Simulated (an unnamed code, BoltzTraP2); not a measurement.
**Strain and the band edges of CsCuCl2 (invented, CuAu-ordered zincblende type)**

What does a small strain do to the gap and valleys of CsCuCl2 (invented, CuAu-ordered zincblende type)? The cell was relaxed beforehand at this level; its volume lies 23.8 % under that of the starting entry.

Method: DFT LDA, scalar-relativistic, plane waves, PAW, in the unnamed code.

## Step 1: Set-up

Symmetry: P-4m2, No. 115, tetragonal system. Conventional cell: a = 4.162 Å, b = 4.162 Å, c = 6.731 Å, α = 90.00°, β = 90.00°, γ = 90.00°. Nearest to Cs lie 4 Cl at 3.17 Å. Nearest to Cu lie 4 Cl at 2.30 Å. Nearest to Cl lie 2 Cu at 2.30 Å and 2 Cs at 3.17 Å. Farther neighbours and most contacts between anions are not listed.

## Step 2: Tight relaxation

The runs that follow take small differences, which need a base closer to rest than an ordinary relaxation gives.

Contents of input.yaml:

```yaml
crystal:
  lattice:
    - [4.1620528134, 0.0, 0.0]
    - [0.0, 4.1620528134, 0.0]
    - [0.0, 0.0, 6.7307720972]
  atoms:
    - { symbol: Cs, position: [0.0, 0.0, 0.0] }
    - { symbol: Cu, position: [0.5, 0.5, 0.5] }
    - { symbol: Cl, position: [0.0, 0.5, 0.3547017088] }
    - { symbol: Cl, position: [0.5, 0.0, 0.6452982912] }
kpoints:
  mp_grid: { grid: [6, 6, 4] }
hamiltonian:
  xc: lda
scf:
  occupations: { method: fixed }
output:
  forces: true
  stress: true
  eigenvalues: true
relax:
  adjacent_minimum: "off"
  f_tol: 0.001
  max_steps: 60
  cell: { stress_tol: 0.01 }
```

On the command line:

```bash
dft run input.yaml --threads 2 --pin off --max-ram 5120MiB --backend cpu --events-out ev --progress --plain --runs-dir out
```

Numbers of over 12 decimals in the logs are rounded to 6 here.

The program printed:

```text
Engine: dft, x86_64-unknown-linux-gnu
Pseudopotentials: kind: paw
Pseudopotential: Cs, paw, valence charge 9, recommended cutoff 420 eV (normal), Cs.paw
Pseudopotential: Cu, paw, valence charge 19, recommended cutoff 420 eV (normal), Cu.paw
Pseudopotential: Cl, paw, valence charge 7, recommended cutoff 420 eV (normal), Cl.paw
Functional definition: SPW92
  exchange = slater_x
[...]
F+E_penalty+E_count = -14152.90544957 eV   max|allowed force component| = 6.435e-4 eV/Å   (the final SCF, on the basis selected at the relaxed cell)
  cell:  # Å, volume = 116.5950 Å³
    - [4.1620528134, 0.0, 0.0]
    - [0.0, 4.1620528134, 0.0]
    - [0.0, 0.0, 6.7307720972]
  atoms:
    - { symbol: Cs, position: [0.0, 0.0, 0.0] }
    - { symbol: Cu, position: [0.5, 0.5, 0.500000] }
    - { symbol: Cl, position: [0.0, 0.5, 0.354702] }
    - { symbol: Cl, position: [0.5, 0.0, 0.645298] }
[key lines of the parts left out:]
SCF converged after 7 iterations
Free energy (F): -14152.905450 eV
Fermi energy:    5.236632 eV
P = ⅓ Tr σ = -0.0023 GPa (-0.023 kbar)
```

Elapsed: 7.1 s, on 2 threads of Intel Xeon Platinum 8375C at 2.90GHz (Ice Lake), shared host; peak memory 0.46 GiB.

Little changed from the start: no atom moved by 0.005 Å and no cell edge by 0.1 %.

Numbers from this step:

- free energy: -14152.9054 eV
- pressure: -0.002301 GPa
- energy per atom: -3538.2264 eV
- volume per atom: 29.15 Å³
- VBM k: 0.1667, 0.1667, 0
- CBM k: 0, 0, 0
- gap on the ground-state mesh: 1.010 eV
- direct gap on the ground-state mesh: 1.154 eV

## Step 3: Effective masses

Central differences along 13 directions give the curvature at each extremum. Two step lengths are used, which the caption names.

input.yaml, the sections that differ from step 2:

```yaml
scf:
  occupations: { method: gaussian, width: 0.01 }
  n_extra_bands: 10
output:
  eigenvalues: true
  eigenstates:
    kpoints:
      - [0.0, 0.0, 0.0]
      - [0.00529929, 0.0, 0.0]
      - [0.0, 0.00529929, 0.0]
      - [0.0, 0.0, 0.008569885]
      - [0.003747164, 0.003747164, 0.0]
      - [0.003747164, -0.003747164, 0.0]
      - [0.003747164, 0.0, 0.006059824]
      - [0.003747164, 0.0, -0.006059824]
      [... 151 more points cut here ...]
checkpoint:
  read: start.run
  write: ck
  compress: false
  write_wavefunctions: false
  write_every: 100000
# crystal, kpoints, hamiltonian: as in step 2
# relax: removed
```

The program printed:

```text
[...]
Crystal: 4 atoms, lattice volume = 116.595 Å³
Basis set: ecut = 420 eV, 2271 PW (Γ)
Bands: 31, of which v1, the nominal top of the filled ones, is band 21 counted from 1 (20 counted from 0)
Symmetry: 8 space group operations
[...]
k-points: 30 of 144 (time reversal used)
[...]
--- Band table (eV; the first three rows and the last of 30) ---
  k-point 0: bands = [... 17 lower, 4.1688, 4.9727, 4.9727, 5.0924, 6.2465, 7.7333, 8.9646, 10.1103, ... 6 higher]
  k-point 1: bands = [... 17 lower, 4.1537, 4.9947, 4.9947, 5.0248, 6.6324, 7.9882, 8.6739, 9.8622, ... 6 higher]
  k-point 2: bands = [... 17 lower, 4.1406, 4.9787, 5.0170, 5.0170, 7.2109, 7.8711, 8.9481, 9.0226, ... 6 higher]
  k-point 29: bands = [... 17 lower, 3.8720, 3.8720, 4.4738, 4.6940, 7.7991, 8.9982, 8.9982, 11.6801, ... 6 higher]
[key lines of the parts left out:]
SCF converged after 3 iterations
Free energy (F): -14152.905450 eV
Fermi energy:    5.741617 eV
```

The job ended after 15 s (2 threads; peak memory 0.61 GiB).

Numbers from this step:

```
gap                             : 1.004 eV
least direct gap at the extrema : 1.154 eV
```

Principal masses from central differences at 0.008 and 0.03 1/Å; none where several bands meet, where no mass tensor could be fitted or where the gap at the point is too small for a parabola. Band extrema:

```csv
band,point,k1,k2,k3,valleys in the zone,degeneracy,E - E_VBM (eV),direct gap there (eV),m1 (m_e),m2 (m_e),m3 (m_e),DOS mass of one valley (m_e),conductivity mass (m_e),non-parabolicity (1/eV)
conduction,Γ,0,0,0,1,1,1.004,1.154,0.355,0.355,0.459,0.387,0.384,-
valence,Γ-M 0.29,0.1441,0.1441,0,4,1,0,1.848,1.7,6.53,7.63,4.4,3.44,-
valence,A,-0.5,-0.5,-0.5,1,1,-0.548,3.105,3.54,4.84,4.84,4.36,4.31,-
```

The refined gap is 1.004 eV, 5 meV under the value on the ground-state mesh, which misses an extremum. Spin–orbit coupling is left out, and with these heavy atoms it can move the edges and change the masses.

## Step 4: Strained cell: uniform, +0.5 %

Uniform scaling of the cell gives the volume potentials and the stiffness against it.

The cell differs from the one that the last finished run ended in (a 4.162 → 4.183 Å, b 4.162 → 4.183 Å, c 6.731 → 6.764 Å).

Contents of input.yaml:

```yaml
crystal:
  lattice:
    - [4.1828630775, 0.0, 0.0]
    - [0.0, 4.1828630775, 0.0]
    - [0.0, 0.0, 6.7644259577]
  atoms:
    - { symbol: Cs, position: [0.0, 0.0, 0.0] }
    - { symbol: Cu, position: [0.5, 0.5, 0.5] }
    - { symbol: Cl, position: [0.0, 0.5, 0.3547017088] }
    - { symbol: Cl, position: [0.5, 0.0, 0.6452982912] }
kpoints:
  mp_grid: { grid: [6, 6, 4] }
hamiltonian:
  xc: lda
scf:
  occupations: { method: gaussian, width: 0.01 }
  n_extra_bands: 7
output:
  forces: true
  stress: true
  eigenvalues: true
  eigenstates:
    kpoints:
      - [0.0, 0.0, 0.0]
      - [-0.14407762, -0.14407762, 0.0]
      - [-0.14407762, 0.14407762, 0.0]
  write_potential: true
  volumetric_format: npy
relax:
  adjacent_minimum: "off"
  f_tol: 0.002
  max_steps: 30
```

The program printed:

```text
[...]
k-point 29: bands = [... 17 lower, 3.7690, 3.7690, 4.3676, 4.5670, 7.6519, 8.8532, 8.8532, 11.4961, ... 3 higher]
--- Relaxed structure (3 steps of the walk, 3 accepted, 0 SCFs on fresh bases) ---
  F+E_penalty+E_count = -14152.90284214 eV   max|allowed force component| = 1.073e-5 eV/Å
  atoms:
    - { symbol: Cs, position: [0, 0.0, 0.0] }
    - { symbol: Cu, position: [0.5, 0.5, 0.5] }
    - { symbol: Cl, position: [0, 0.5, 0.355202] }
    - { symbol: Cl, position: [0.5, 0.0, 0.644798] }
[key lines of the parts left out:]
SCF converged after 6 iterations
Free energy (F): -14152.902842 eV
Fermi energy:    5.592306 eV
P = ⅓ Tr σ = -0.4657 GPa (-4.657 kbar)
```

Run time: 12 s. Hardware: 2 threads; peak memory 0.48 GiB; 22 s of CPU time.

No atom moved by 0.005 Å in the relaxation.

From the run's Fermi level; bands 1 to 21 are filled. Levels at the listed points:

```csv
k1,k2,k3,band 19 (eV),band 20 (eV),band 21 (eV),band 22 (eV),band 23 (eV),band 24 (eV)
0,0,0,-0.7552,-0.7552,-0.6383,0.4927,2.014,3.197
-0.1441,-0.1441,0,-1.151,-0.9799,-0.4883,1.326,2.633,3.651
-0.1441,0.1441,0,-1.151,-0.9799,-0.4883,1.326,2.633,3.651
```

The pressure is -0.47 GPa.

## Step 5: Strained cell: uniform, -0.5 %

The same strain reversed: the difference of the two runs gives the linear term.

The cell differs from the one that the last finished run ended in (a 4.183 → 4.141 Å, b 4.183 → 4.141 Å, c 6.764 → 6.697 Å).

input.yaml: that of step 4 with these lines changed.

```diff
@@ -2,5 +2,5 @@
   lattice:
-    - [4.1828630775, 0.0, 0.0]
-    - [0.0, 4.1828630775, 0.0]
-    - [0.0, 0.0, 6.7644259577]
+    - [4.1412425493, 0.0, 0.0]
+    - [0.0, 4.1412425493, 0.0]
+    - [0.0, 0.0, 6.6971182367]
   atoms:
```

The program printed:

```text
[...]
Crystal: 4 atoms, lattice volume = 114.855 Å³
Basis set: ecut = 420 eV, 2231 PW (Γ)
Bands: 28, of which v1, the nominal top of the filled ones, is band 21 counted from 1 (20 counted from 0)
Symmetry: 8 space group operations
[...]
k-points: 30 of 144 (time reversal used)
[...]
k-point 29: bands = [... 17 lower, 3.9765, 3.9765, 4.5820, 4.8239, 7.9492, 9.1462, 9.1462, 11.8662, ... 3 higher]
--- Relaxed structure (3 steps of the walk, 3 accepted, 0 SCFs on fresh bases) ---
  F+E_penalty+E_count = -14152.90278347 eV   max|allowed force component| = 6.472e-5 eV/Å
  atoms:
    - { symbol: Cs, position: [0, 0.0, 0] }
    - { symbol: Cu, position: [0.5, 0.5, 0.500000] }
    - { symbol: Cl, position: [0, 0.5, 0.354237] }
    - { symbol: Cl, position: [0.5, 0.0, 0.645763] }
[key lines of the parts left out:]
SCF converged after 5 iterations
Free energy (F): -14152.902783 eV
Fermi energy:    5.894198 eV
P = ⅓ Tr σ = 0.5000 GPa (5.000 kbar)
```

Run time: 11 s. Hardware: 2 threads; peak memory 0.47 GiB.

No atom moved by 0.005 Å in the relaxation.

From the run's Fermi level; bands 1 to 21 are filled. Levels at the listed points:

```
     k1       k2  k3  band 19 (eV)  band 20 (eV)  band 21 (eV)  band 22 (eV)  band 23 (eV)  band 24 (eV)
      0        0   0       -0.7832       -0.7832       -0.6604        0.5169         1.968         3.248
-0.1441  -0.1441   0        -1.197        -1.015        -0.511         1.371         2.621         3.722
-0.1441   0.1441   0        -1.197        -1.015        -0.511         1.371         2.621         3.722
```

The pressure is 0.50 GPa.

## Step 6: Strained cell: along x, +0.5 %

A stretch along x gives the potentials and stresses for that axis.

The cell differs from the one that the last finished run ended in (a 4.141 → 4.183 Å, b 4.141 → 4.162 Å, c 6.697 → 6.731 Å).

input.yaml: that of step 5 with these lines changed.

```diff
@@ -2,5 +2,5 @@
   lattice:
-    - [4.1412425493, 0.0, 0.0]
-    - [0.0, 4.1412425493, 0.0]
-    - [0.0, 0.0, 6.6971182367]
+    - [4.1828630775, 0.0, 0.0]
+    - [0.0, 4.1620528134, 0.0]
+    - [0.0, 0.0, 6.7307720972]
   atoms:
```

The program printed:

```text
[...]
Crystal: 4 atoms, lattice volume = 117.178 Å³
Basis set: ecut = 420 eV, 2287 PW (Γ)
Bands: 28, of which v1, the nominal top of the filled ones, is band 21 counted from 1 (20 counted from 0)
Symmetry: 4 space group operations
[...]
k-points: 48 of 144 (time reversal used)
[...]
k-point 47: bands = [... 17 lower, 3.8325, 3.8350, 4.4388, 4.6482, 7.7594, 8.9459, 8.9606, 11.6332, ... 3 higher]
--- Relaxed structure (4 steps of the walk, 4 accepted, 0 SCFs on fresh bases) ---
  F+E_penalty+E_count = -14152.90505297 eV   max|allowed force component| = 8.318e-5 eV/Å
  atoms:
    - { symbol: Cs, position: [0, 0, -0.000348074] }
    - { symbol: Cu, position: [0.5, 0.500000, 0.499662] }
    - { symbol: Cl, position: [0, 0.500000, 0.355493] }
    - { symbol: Cl, position: [0.5, 0, 0.645193] }
[key lines of the parts left out:]
SCF converged after 6 iterations
Free energy (F): -14152.905053 eV
Fermi energy:    5.691290 eV
P = ⅓ Tr σ = -0.1492 GPa (-1.492 kbar)
```

The job ended after 21 s (2 threads; peak memory 0.51 GiB; 40 s of CPU time).

Relaxation path:

```csv
step,energy less that of the first step (eV),largest force component (eV/Å)
1,0.0000,0.0281
2,-0.0001,0.0113
3,-0.0001,0.0051
4,-0.0001,0.0001
```

Forces are held to the 4 operations that the run works with; a distortion that breaks them can't arise in this run.

The relaxed structure:

```
Cs Cu Cl
1.0
     4.18286    0.00000    0.00000
     0.00000    4.16205    0.00000
     0.00000    0.00000    6.73077
Cs Cu Cl
1 1 2
Direct
  0.00000 0.00000 0.99965
  0.50000 0.50000 0.49966
  0.00000 0.50000 0.35549
  0.50000 0.00000 0.64519
```

From the run's Fermi level; bands 1 to 21 are filled. Levels at the listed points:

```
     k1       k2  k3  band 19 (eV)  band 20 (eV)  band 21 (eV)  band 22 (eV)  band 23 (eV)  band 24 (eV)
      0        0   0       -0.7773       -0.7645       -0.6506        0.5009         2.001         3.222
-0.1441  -0.1441   0        -1.173       -0.9985       -0.4967         1.339         2.628          3.68
-0.1441   0.1441   0        -1.173       -0.9985       -0.4967         1.339         2.628          3.68
```

## Step 7: Strained cell: along x, -0.5 %

The opposite sign, so that central differences cancel the even orders.

The cell differs from the one that the last finished run ended in (a 4.183 → 4.141 Å).

input.yaml: that of step 6 with these lines changed.

```diff
@@ -2,3 +2,3 @@
   lattice:
-    - [4.1828630775, 0.0, 0.0]
+    - [4.1412425493, 0.0, 0.0]
     - [0.0, 4.1620528134, 0.0]
```

The program printed:

```text
[...]
Crystal: 4 atoms, lattice volume = 116.012 Å³
Basis set: ecut = 420 eV, 2271 PW (Γ)
Bands: 28, of which v1, the nominal top of the filled ones, is band 21 counted from 1 (20 counted from 0)
Symmetry: 4 space group operations
[...]
k-points: 48 of 144 (time reversal used)
[...]
k-point 47: bands = [... 17 lower, 3.9097, 3.9116, 4.5095, 4.7403, 7.8389, 9.0367, 9.0506, 11.7277, ... 3 higher]
--- Relaxed structure (4 steps of the walk, 4 accepted, 0 SCFs on fresh bases) ---
  F+E_penalty+E_count = -14152.90509004 eV   max|allowed force component| = 1.021e-4 eV/Å
  atoms:
    - { symbol: Cs, position: [0.0, 0.0, 0.000332163] }
    - { symbol: Cu, position: [0.5, 0.5, 0.500402] }
    - { symbol: Cl, position: [0.0, 0.5, 0.353916] }
    - { symbol: Cl, position: [0.5, 0.0, 0.645350] }
[key lines of the parts left out:]
SCF converged after 6 iterations
Free energy (F): -14152.905090 eV
Fermi energy:    5.792386 eV
P = ⅓ Tr σ = 0.1492 GPa (1.492 kbar)
```

It took 20 s on 2 threads; peak memory 0.5 GiB.

The steps of the relaxation:

| step | energy less that of the first step (eV) | largest force component (eV/Å) |
| --- | --- | --- |
| 1 | 0.0000 | 0.0286 |
| 2 | -0.0001 | 0.0117 |
| 3 | -0.0001 | 0.0060 |
| 4 | -0.0001 | 0.0001 |

The run keeps the 4 symmetry operations that it works with, so distortions that break them were not tested.

Final coordinates:

```
Cs Cu Cl
1.0
     4.14124    0.00000    0.00000
     0.00000    4.16205    0.00000
     0.00000    0.00000    6.73077
Cs Cu Cl
1 1 2
Direct
  0.00000 0.00000 0.00033
  0.50000 0.50000 0.50040
  0.00000 0.50000 0.35392
  0.50000 0.00000 0.64535
```

From the run's Fermi level; bands 1 to 21 are filled. Levels at the listed points:

| k1 | k2 | k3 | band 19 (eV) | band 20 (eV) | band 21 (eV) | band 22 (eV) | band 23 (eV) | band 24 (eV) |
| --- | --- | --- | --- | --- | --- | --- | --- | --- |
| 0 | 0 | 0 | -0.7734 | -0.7601 | -0.6479 | 0.5086 | 1.983 | 3.224 |
| -0.1441 | -0.1441 | 0 | -1.174 | -0.9955 | -0.5025 | 1.357 | 2.626 | 3.694 |
| -0.1441 | 0.1441 | 0 | -1.174 | -0.9955 | -0.5025 | 1.357 | 2.626 | 3.694 |

Between step 6 and this run (strain -0.005) the value for the gap on the ground-state mesh moves from 1.00 eV to 1.02 eV. That is -15.4 meV per 1 % of strain between these two points.

## Step 8: Strained cell: along z, +0.5 %

A stretch along z gives the potentials and stresses for that axis.

The cell differs from the one that the last finished run ended in (a 4.141 → 4.162 Å, c 6.731 → 6.764 Å).

input.yaml: that of step 7 with these lines changed.

```diff
@@ -2,5 +2,5 @@
   lattice:
-    - [4.1412425493, 0.0, 0.0]
+    - [4.1620528134, 0.0, 0.0]
     - [0.0, 4.1620528134, 0.0]
-    - [0.0, 0.0, 6.7307720972]
+    - [0.0, 0.0, 6.7644259577]
   atoms:
```

The program printed:

```text
[...]
Crystal: 4 atoms, lattice volume = 117.178 Å³
Basis set: ecut = 420 eV, 2271 PW (Γ)
Bands: 28, of which v1, the nominal top of the filled ones, is band 21 counted from 1 (20 counted from 0)
Symmetry: 8 space group operations
[...]
k-points: 30 of 144 (time reversal used)
[...]
k-point 29: bands = [... 17 lower, 3.8454, 3.8454, 4.4378, 4.6580, 7.7301, 8.9425, 8.9425, 11.5909, ... 3 higher]
--- Relaxed structure (3 steps of the walk, 3 accepted, 0 SCFs on fresh bases) ---
  F+E_penalty+E_count = -14152.90505156 eV   max|allowed force component| = 5.194e-5 eV/Å
  atoms:
    - { symbol: Cs, position: [0, 0.0, 0] }
    - { symbol: Cu, position: [0.5, 0.5, 0.5] }
    - { symbol: Cl, position: [0, 0.5, 0.354340] }
    - { symbol: Cl, position: [0.5, 0.0, 0.645660] }
[key lines of the parts left out:]
SCF converged after 5 iterations
Free energy (F): -14152.905052 eV
Fermi energy:    5.692140 eV
P = ⅓ Tr σ = -0.1835 GPa (-1.835 kbar)
```

It took 10 s on 2 threads; peak memory 0.47 GiB; 20 s of CPU time.

From the run's Fermi level; bands 1 to 21 are filled. Levels at the listed points:

```
     k1       k2  k3  band 19 (eV)  band 20 (eV)  band 21 (eV)  band 22 (eV)  band 23 (eV)  band 24 (eV)
      0        0   0       -0.7509       -0.7509       -0.6356        0.5002         1.996         3.199
-0.1441  -0.1441   0        -1.151       -0.9768       -0.4939         1.343         2.631         3.666
-0.1441   0.1441   0        -1.151       -0.9768       -0.4939         1.343         2.631         3.666
```

[end of part 1 of 2]

[Launcher and loader lines and one remark on files are left out of these logs.]

[Logs are printed without paths, hosts, clocks, repeated set-up lines and the standing remarks that a program may print on its own settings, such as how far it seeks lower states.]

[Hosts, paths, dates, database ids (printed as entryN), source tags and the programs' standing remarks are cut or masked in the printed files.]
